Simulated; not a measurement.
# 1T-NiTe2 bilayer (AA) in a perpendicular field, part 2 of 2

What dipole does a perpendicular field induce in the 1T-NiTe2 bilayer (AA)? A positive field points along +c.

Plane-wave DFT, PBE-D3(BJ), built-in PAW (the session's first sound run).

So far. Step 6 (Single point, field 0.5 V/Å): The dipole is 0.372 e·Å. Step 7 (Atoms held, field -0.3 V/Å): The dipole is -0.223 e·Å.

**8. Response, atoms held (continued)**

Electrons, planar mean, per unit field. Induced electron density against z:

z (Å), induced electron density (e/Å³ per V/Å) and a bar from the least value:
```
        5    0.00006 ################
        6    0.00038 #################
        7    0.00183 ########################
        8    0.00300 ##############################
        9    0.00044 ##################
       10   -0.00015 ###############
       11    0.00003 ################
       12   -0.00003 ###############
       13   -0.00001 ################
       14    0.00004 ################
       15   -0.00001 ################
       16    0.00006 ################
       17   -0.00053 #############
       18   -0.00326 
       19   -0.00161 ########
       20   -0.00032 ##############
       21   -0.00005 ###############
```

By hand: between -0.1 and 0.1 V/Å the dipole changes by 0.1487 e·Å, a slope of 0.7433 e·Å²/V. A perfect conductor of thickness t has p = ε₀AEt, so t = 180.95 × 0.7433 / 12.472 = 10.78 Å (e/ε₀ = 180.95 V·Å, A in Å²).

The induced dipole is that of a conductor 10.78 Å thick.

**9. With spin-orbit coupling**

This step: plane-wave DFT, PBE, fully relativistic PAW with spin-orbit coupling.

Heavy atoms split their bands by spin-orbit coupling, so this run uses fully relativistic files and two-component states.

Input file input.yaml:

```yaml
crystal:
  lattice:
    - [3.7949016228, 0.0, 0.0]
    - [-1.8974508114, 3.2864812102, 0.0]
    - [0.0, 0.0, 25.9098038971]
  atoms:
    - { symbol: Te, position: [0.6666666667, 0.3333333333, 0.3473588621] }
    - { symbol: Ni, position: [0.0, 0.0, 0.399949536] }
    - { symbol: Te, position: [0.3333333333, 0.6666666667, 0.4505602727] }
    - { symbol: Te, position: [0.6666666667, 0.3333333333, 0.5494397273] }
    - { symbol: Ni, position: [0.0, 0.0, 0.600050464] }
    - { symbol: Te, position: [0.3333333333, 0.6666666667, 0.6526411379] }
kpoints:
  mp_grid: { grid: [12, 12, 1] }
  band_path: { path: [[0, 0, 0], [0.12, 0, 0]], npoints: 24 }
hamiltonian:
  xc: pbe
  pseudopotentials: { kind: paw_fr }
magnetization:
  noncollinear: true
  spin_orbit: true
scf:
  occupations: { method: fermi_dirac, width: 0.02585 }
  convergence: { dr2_threshold: 1.0e-09 }
efield:
  axis: 3
  dipole_correction: true
  ramp_position: 0.97
  ramp_width: 0.06
  amplitude: 0
output:
  write_potential: true
  write_density: true
  volumetric_format: npy
```

Started as:

```
$ dft run input.yaml --threads 4 --pin off --max-ram 6144MiB --backend cpu --events-out ev --progress --plain --runs-dir out
```

The job ended after 3.6 min (4 threads of Arm Neoverse V1, shared host; peak memory 3.5 GiB; 14 min of CPU time).

Numbers from this step:

| Property | Result |
| --- | --- |
| energy at zero smearing | -39611.8322 eV |
| work function, upper face | 4.503 eV |
| dipole along the normal | -9.81e-7 e·Å |

Electronic bands along the path, in eV, zero at the Fermi level:

```tsv
point	band 91	band 92	band 93	band 94	band 95	band 96	band 97	band 98
Γ	-0.19	-0.19	-0.13	-0.13	0.33	0.33	0.73	0.73
halfway	-0.46	-0.46	-0.23	-0.23	0.19	0.19	0.40	0.40
end	-0.92	-0.92	-0.49	-0.49	-0.27	-0.27	0.06	0.06
```

The work function of the upper face is 4.50 eV.

**10. With spin-orbit coupling, field 0.3 V/Å**

The same in a field along the normal.

Edit input.yaml of step 9 so:

```diff
@@ -27,5 +27,5 @@
   dipole_correction: true
-  ramp_position: 0.97
-  ramp_width: 0.06
-  amplitude: 0
+  ramp_position: 0.9617
+  ramp_width: 0.0766
+  amplitude: 0.3
 output:
```

Run time: 3.7 min. Hardware: 4 threads; peak memory 3.5 GiB.

Numbers from this step:

* energy at zero smearing: -39611.8657 eV
* dipole along the normal: 0.2234 e·Å

The dipole is 0.223 e·Å.

**11. Varying the input**

This step: plane-wave DFT, PBE-D3(BJ), built-in PAW, but for the change named below.

A run with a changed input: it repeats the earlier run at 0.1 V/Å with kpoints.mp_grid.grid from [12, 12, 1] to [8, 8, 1], hamiltonian.xc from pbe to revpbe, scf.occupations.width from 0.02585 removed and scf.occupations.method from fermi_dirac to tetrahedron.

input.yaml, the sections that differ from step 10:

```yaml
kpoints:
  mp_grid: { grid: [8, 8, 1] }
  band_path:
    path: [[0, 0, 0], [0.5, 0, 0], [0.33333333, 0.33333333, 0], [0, 0, 0]]
    npoints: 16
hamiltonian:
  xc: revpbe
  dispersion: d3bj
scf:
  occupations: { method: tetrahedron }
  convergence: { dr2_threshold: 1.0e-10 }
efield:
  axis: 3
  dipole_correction: true
  ramp_position: 0.9645
  ramp_width: 0.071
  amplitude: 0.1
# crystal, output: as in step 10
# magnetization: removed
```

Elapsed: 21 s, on 4 threads; peak memory 0.98 GiB; 84 s of CPU time.

```tsv
quantity	this run	earlier run	difference
dipole along the normal (e·Å)	0.07437	0.07433	4.4e-5
```

The dipole moves by under 0.5 % or 5e-5 e·Å. The run took 20 SCF cycles against 16.

The change did no harm here.

**12. Varying the input: kpoints.mp_grid.grid = [15, 15, 1]**

This step: plane-wave DFT, PBE-D3(BJ), built-in PAW.

Another changed input: it repeats the earlier run at 0.1 V/Å with kpoints.mp_grid.grid from [12, 12, 1] to [15, 15, 1].

Edit input.yaml of step 11 so:

```diff
@@ -13,3 +13,3 @@
 kpoints:
-  mp_grid: { grid: [8, 8, 1] }
+  mp_grid: { grid: [15, 15, 1] }
   band_path:
@@ -18,6 +18,6 @@
 hamiltonian:
-  xc: revpbe
+  xc: pbe
   dispersion: d3bj
 scf:
-  occupations: { method: tetrahedron }
+  occupations: { method: fermi_dirac, width: 0.02585 }
   convergence: { dr2_threshold: 1.0e-10 }
```

The job ended after 35 s (4 threads; peak memory 1 GiB; 2.3 min of CPU time).

Numbers from this step:

| Quantity | Value |
| --- | --- |
| energy at zero smearing | -39602.7470 eV |
| dipole along the normal | 0.07438 e·Å |

The electronic bands at the labelled points (eV, zero at the Fermi level):

```tsv
point	band 47	band 48	band 49	band 50	band 51	band 52	band 53	band 54
Γ	-0.01	0.39	0.39	1.16	1.33	1.33	1.68	1.68
halfway	-1.19	-1.15	-0.74	-0.20	-0.03	1.03	1.39	1.77
M	-2.09	-2.01	-1.98	-1.10	0.36	0.83	1.16	1.71
halfway	-1.96	-1.79	-1.63	-1.31	0.19	0.40	0.83	1.50
K	-1.80	-1.80	-1.57	-1.57	-0.12	-0.12	1.27	1.27
halfway	-1.37	-1.32	-0.96	-0.42	0.42	0.61	0.81	1.73
Γ	-0.01	0.39	0.39	1.16	1.33	1.33	1.68	1.68
```

```tsv
quantity	this run	earlier run	difference
dipole along the normal (e·Å)	0.07438	0.07433	5.4e-5
```

The dipole moves by under 0.5 % or 5e-5 e·Å. The run took 15 SCF cycles against 16.

Of the bands kept, 5 cross the Fermi level on this path.

**13. What came out**

| Property | Result |
| --- | --- |
| gap without field | none |
| work function, upper face | 4.54 eV |
| equivalent conductor thickness, atoms held | 10.8 Å |

What this shows: The induced dipole equals that of a perfect conductor 10.78 Å thick, while the outer atoms lie 7.91 Å apart. There is no gap over 0.03 eV, with or without the field. The main runs have no spin polarisation; a magnetic state could lie lower and would change these results. The field series itself is without spin-orbit coupling.

[Logs are printed without paths, hosts, clocks, repeated set-up lines and the standing remarks that a program may print on its own settings, such as how far it seeks lower states.]

[Hosts, paths, dates, database ids (printed as entryN), source tags and the programs' standing remarks are cut or masked in the printed files.]

[Maps of the electrostatic potential energy from the program leave out the sawtooth potential of an applied field or a dipole correction, so their vacuum need not be flat; planar profiles and work functions include it.]
